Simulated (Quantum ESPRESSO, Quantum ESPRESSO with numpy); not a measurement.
# LaP (invented, zincblende type): deformation potentials from strained cells, part 3 of 3

Wanted: volume and shear deformation potentials of LaP (invented, zincblende type), with elastic constants from the same runs. The cell was relaxed beforehand at this level; its volume lies 25.8 % under that of the starting entry.

Quantum ESPRESSO 7.5; DFT PBE, scalar-relativistic, plane waves, SSSP efficiency pseudopotentials.

So far. Step 10 (Ground state of the strained cell: along z, -1 %): The run ends at a pressure of 0.47 GPa.

### Step 14. Ground state of the strained cell: shear along [111], -1 %

The opposite sign, so that central differences cancel the even orders.

The cell differs from the one that the last finished run ended in (a 4.734 → 4.641 Å, b 4.734 → 4.641 Å, c 4.734 → 4.641 Å, α 58.7 → 61.3°, β 58.7 → 61.3°, γ 58.7 → 61.3°).

File relax.in:

```
&control
   calculation = 'relax'
   prefix = 'x'
   outdir = './tmp'
   pseudo_dir = './pseudo'
   tprnfor = .true.
   tstress = .true.
   forc_conv_thr = 1.5d-04
   etot_conv_thr = 1.0d-06
   nstep = 40
/
&system
   ibrav = 0
   nat = 2
   ntyp = 2
   ecutwfc = 45.0
   ecutrho = 360.0
   occupations = 'fixed'
   nbnd = 10
/
&electrons
   conv_thr = 1.0d-10
   mixing_beta = 0.7
   electron_maxstep = 100
/
&ions
/
ATOMIC_SPECIES
 La    138.9055  La.upf
 P      30.9738  P.upf
CELL_PARAMETERS angstrom
    -0.066284086    3.281062264    3.281062264
     3.281062264   -0.066284086    3.281062264
     3.281062264    3.281062264   -0.066284086
ATOMIC_POSITIONS crystal
 La     0.000000000   0.000000000   0.000000000
 P      0.250000000   0.250000000   0.250000000
K_POINTS automatic
 6 6 6 0 0 0
```

Command:

```bash
$ OMP_NUM_THREADS=1 mpirun -n 4 pw.x -nk 4 -in relax.in > relax.out
```

What it wrote:

```text
[banner, memory and clock lines left out]
Program PWSCF v.7.5

     file La.upf: wavefunction(s)  6S 0P 5D 0D 4F 0F renormalized
     Message from routine setup:
     using ibrav=0 with symmetry is DISCOURAGED, use correct ibrav instead

     G-vector sticks info

     bravais-lattice index     =            0
     lattice parameter (alat)  =       8.7695  a.u.
     unit-cell volume          =     491.1716 (a.u.)^3
     number of atoms/cell      =            2
[...]
Gradient error          =      2.2E-07 Ry/Bohr

     bfgs converged in   6 scf cycles and   5 bfgs steps
     (criteria: energy <  1.0E-06 Ry, force <  1.5E-04 Ry/Bohr)

     End of BFGS Geometry Optimization

     Final energy             =    -472.4400844384 Ry

     File ./tmp/x.bfgs deleted, as requested
Begin final coordinates

ATOMIC_POSITIONS (crystal)
La              -0.0021209725       -0.0021209725       -0.0021209725
P                0.2521209725        0.2521209725        0.2521209725
End final coordinates

     XML data file, charge density, pseudopotentials, collected wavefunctions
[key lines of the parts left out:]
!    total energy              =    -472.44008444 Ry
convergence has been achieved in   7 iterations
```

Elapsed: 1.8 min, on 4 MPI ranks of AMD EPYC 9R14 (Zen 4), shared host; peak memory 0.31 GiB; 7.3 min of CPU time.

### Step 15. Strained cell: shear along [111], -1 %

File bands.in:

```
&control
  verbosity = 'high'
   calculation = 'bands'
   prefix = 'x'
   outdir = './tmp'
   pseudo_dir = './pseudo'
/
&system
  nbnd = 14
   ibrav = 0
   nat = 2
   ntyp = 2
   ecutwfc = 45.0
   ecutrho = 360.0
   occupations = 'fixed'
/
&electrons
  diago_full_acc = .true.
  diago_thr_init = 1.0d-9
   conv_thr = 1.0d-10
   mixing_beta = 0.7
   electron_maxstep = 100
/
ATOMIC_SPECIES
 La    138.9055  La.upf
 P      30.9738  P.upf
CELL_PARAMETERS angstrom
    -0.066284086    3.281062264    3.281062264
     3.281062264   -0.066284086    3.281062264
     3.281062264    3.281062264   -0.066284086
ATOMIC_POSITIONS crystal
 La    -0.002120972  -0.002120972  -0.002120972
 P      0.252120972   0.252120972   0.252120972
K_POINTS crystal
 21
   0.000000000 -0.386233330  0.386233330 1
  -0.386233330  0.000000000  0.386233330 1
  -0.386233330  0.386233330  0.000000000 1
  -0.386233330  0.227533341 -0.386233330 1
  -0.386233330 -0.386233330  0.227533341 1
   0.227533341 -0.386233330 -0.386233330 1
  -0.249999882  0.500000000  0.250000118 1
   0.500000000 -0.249999882  0.250000118 1
      [... 13 more points cut here ...]
```

Command:

```bash
$ OMP_NUM_THREADS=1 mpirun -n 4 pw.x -nk 4 -in bands.in > bands.out
```

What it wrote:

```text
[banner, memory and clock lines left out]
Program PWSCF v.7.5

     file La.upf: wavefunction(s)  6S 0P 5D 0D 4F 0F renormalized

     Atomic positions and unit cell read from directory:
     ./tmp/x.save/

     Message from routine setup:
     using ibrav=0 with symmetry is DISCOURAGED, use correct ibrav instead

     G-vector sticks info

     bravais-lattice index     =            0
     lattice parameter (alat)  =       8.7695  a.u.
     unit-cell volume          =     491.1716 (a.u.)^3
     number of atoms/cell      =            2
[...]
k = 0.5355-0.5355-0.0000 (  2508 PWs)   bands (ev):

   -26.1551 -10.1165  -9.9603  -9.8996  -1.9466   4.1344   5.3464   5.4916
     7.2053   8.3520   8.4190   8.5619   8.6192   8.7235

          k = 0.1539-0.6970 0.1539 (  2508 PWs)   bands (ev):

   -26.1546 -10.1151  -9.9593  -9.9083  -1.9525   4.1457   5.3883   5.4409
     7.2183   8.3691   8.3968   8.5731   8.6130   8.7259

     [... levels at further points cut ...]
          k = 0.0036-0.3340 0.6968 (  2507 PWs)   bands (ev):

   -26.1546 -10.1013  -9.9662  -9.9209  -1.9345   4.5476   4.7294   5.6891
     7.2074   8.2384   8.4501   8.5437   8.6216   8.7164

     XML data file, pseudopotentials, collected wavefunctions
```

Run time: 7 s. Hardware: 4 MPI ranks; peak memory 0.31 GiB.

From the highest filled level of the list; bands 1 to 8 are filled; the first 20 of 21 points. Levels at the listed points:

```
     k1       k2       k3  band 6 (eV)  band 7 (eV)  band 8 (eV)  band 9 (eV)  band 10 (eV)  band 11 (eV)
      0  -0.3862   0.3862       -1.555      -0.3427      -0.1975        1.516         2.663          2.73
-0.3862        0   0.3862       -1.555      -0.3427      -0.1975        1.516         2.663          2.73
-0.3862   0.3862        0       -1.555      -0.3427      -0.1975        1.516         2.663          2.73
-0.3862   0.2275  -0.3862       -1.543      -0.3008      -0.2481        1.529          2.68         2.708
-0.3862  -0.3862   0.2275       -1.543      -0.3008      -0.2481        1.529          2.68         2.708
 0.2275  -0.3862  -0.3862       -1.543      -0.3008      -0.2481        1.529          2.68         2.708
  -0.25      0.5     0.25       -1.134      -0.9678            0        1.518         2.549         2.761
    0.5    -0.25     0.25       -1.134      -0.9678            0        1.518         2.549         2.761
  -0.25     0.25      0.5       -1.134      -0.9678            0        1.518         2.549         2.761
-0.0713  -0.4202    0.349       -1.506      -0.4753      -0.1181        1.521          2.63         2.744
-0.4202  -0.0713    0.349       -1.506      -0.4753      -0.1181        1.521          2.63         2.744
-0.0713    0.349  -0.4202       -1.506      -0.4753      -0.1181        1.521          2.63         2.744
-0.4202    0.349  -0.0713       -1.506      -0.4753      -0.1181        1.521          2.63         2.744
  0.349  -0.0713  -0.4202       -1.506      -0.4753      -0.1181        1.521          2.63         2.744
  0.349  -0.4202  -0.0713       -1.506      -0.4753      -0.1181        1.521          2.63         2.744
-0.2436      0.5   0.2564       -1.141      -0.9597            0        1.518         2.549         2.761
    0.5  -0.2436   0.2564       -1.141      -0.9597            0        1.518         2.549         2.761
-0.2436   0.2564      0.5       -1.141      -0.9597            0        1.518         2.549         2.761
    0.5   0.2564  -0.2436       -1.141      -0.9597            0        1.518         2.549         2.761
 0.2564  -0.2436      0.5       -1.141      -0.9597            0        1.518         2.549         2.761
```

### Step 16. Deformation potentials

Levels of different cells share no zero. Differences between bands need none; single edges are taken against the potential at the nuclei and a deep semicore band.

This step: DFT PBE, scalar-relativistic, plane waves, SSSP efficiency pseudopotentials (Quantum ESPRESSO with numpy post-processing).

This step gave:

* bulk modulus: 46.4 GPa
* conduction volume potential: 3.525 eV, from the deepest semicore band
* valence volume potential: 2.92 eV, from the deepest semicore band
* C11: 49.3 GPa
* C12: 45 GPa
* C44: 9.8 GPa
* effective acoustic potentials: 3.53 eV, electrons, as the scattering model takes them: the volume part, with a shear part where a uniaxial potential or b and d were obtained; below cubic symmetry the r.m.s. over the strain directions that were run, each counted once
* volume deformation potential of the gap: 0.605 eV, dE_gap/dlnV
* pressure coefficient of the gap: -13 meV/GPa

Central differences at +-0.01; hydro per unit volume strain; trig: xy = yz = xz; mean over a degenerate set; potential at the nuclei: smooth potential under a Gaussian of 0.2 Å, mean over atoms; neither reference gives absolute potentials. Deformation, by row:

```
strain        band              point  kx (Å⁻¹)  ky (Å⁻¹)  kz (Å⁻¹)  dE/d(strain), from the electrostatic potential at the nuclei (eV)  the same from the deepest semicore band (eV)  lowest branch less the mean (eV)  highest branch less the mean (eV)
 hydro  conduction      (0,0.39,0.61)    -0.948    -0.216     0.216                                                              2.871                                         3.711                                 -                                  -
 hydro  conduction                  W    -0.948    -0.474         0                                                              2.686                                         3.525                                 -                                  -
 hydro  conduction   (0.07,0.42,0.65)    -0.948    -0.286     0.151                                                              2.835                                         3.674                                 -                                  -
 hydro     valence  (0.24,-0.5,-0.26)    -0.948    -0.462         0                                                              2.081                                          2.92                                 -                                  -
    zz  conduction      (0,0.39,0.61)    -0.948    -0.216     0.216                                                              3.365                                           4.2                                 -                                  -
    zz  conduction      (0,0.39,0.61)    -0.216     0.216     0.948                                                              1.889                                         2.725                                 -                                  -
    zz  conduction                  W    -0.948    -0.474         0                                                              1.878                                         2.713                                 -                                  -
    zz  conduction                  W    -0.948         0    -0.474                                                              4.313                                         5.148                                 -                                  -
    zz  conduction   (0.07,0.42,0.65)    -0.948    -0.286     0.151                                                              2.983                                         3.819                                 -                                  -
    zz  conduction   (0.07,0.42,0.65)     0.948     0.151    -0.286                                                              3.694                                         4.529                                 -                                  -
    zz  conduction   (0.07,0.42,0.65)    -0.286     0.151     0.948                                                              1.833                                         2.669                                 -                                  -
    zz     valence  (0.24,-0.5,-0.26)    -0.948    -0.462         0                                                              3.059                                         3.895                                 -                                  -
    zz     valence  (0.24,-0.5,-0.26)    -0.948         0    -0.462                                                              0.131                                         0.967                                 -                                  -
    zz     valence  (0.24,-0.5,-0.26)    -0.462         0    -0.948                                                              3.067                                         3.902                                 -                                  -
  trig  conduction      (0,0.39,0.61)    -0.948    -0.216     0.216                                                              0.434                                         0.434                                 -                                  -
  trig  conduction      (0,0.39,0.61)     0.216     0.948     0.216                                                             -0.487                                        -0.488                                 -                                  -
  trig  conduction                  W    -0.948    -0.474         0                                                             -0.007                                        -0.007                                 -                                  -
  trig  conduction   (0.07,0.42,0.65)    -0.948    -0.286     0.151                                                              0.365                                         0.364                                 -                                  -
  trig     valence  (0.24,-0.5,-0.26)    -0.948    -0.462         0                                                             -0.025                                        -0.025                                 -                                  -
```

One per cent more volume, by uniform scaling, moves the gap of 1.52 eV by +6 meV.

### Step 17. Results

```
bulk modulus                            : 46.4 GPa
conduction volume potential             : 3.525 eV, from the deepest semicore band
valence volume potential                : 2.92 eV, from the deepest semicore band
C11                                     : 49.3 GPa
C12                                     : 45 GPa
C44                                     : 9.8 GPa
effective acoustic potentials           : 3.53 eV, electrons, as the scattering model takes them: the volume part, with a shear part where a uniaxial potential or b and d were obtained; below cubic symmetry the r.m.s. over the strain directions that were run, each counted once
volume deformation potential of the gap : 0.605 eV, dE_gap/dlnV
pressure coefficient of the gap         : -13 meV/GPa
```

**Reading.** The gap changes by 0.60 eV per unit of uniform volume strain, and by -13 meV per GPa of hydrostatic pressure. Uniform shrinking of the cell narrows the gap. Differences between bands need no reference. Shifts of a single edge depend on the reference, and neither one used here is absolute. Spin–orbit coupling is left out, which can shift and split bands of the heavier elements. The structure was built on a prototype and is not known to exist; its stability against other structures was not tested. A valley off the symmetry points is so flat that its masses mean little at room temperature.

[Launcher and loader lines and one remark on files are left out of these logs.]

[Logs are printed without paths, hosts, clocks, repeated set-up lines and the standing remarks that a program may print on its own settings, such as how far it seeks lower states.]

[Hosts, paths, dates, database ids (printed as entryN), source tags and the programs' standing remarks are cut or masked in the printed files.]
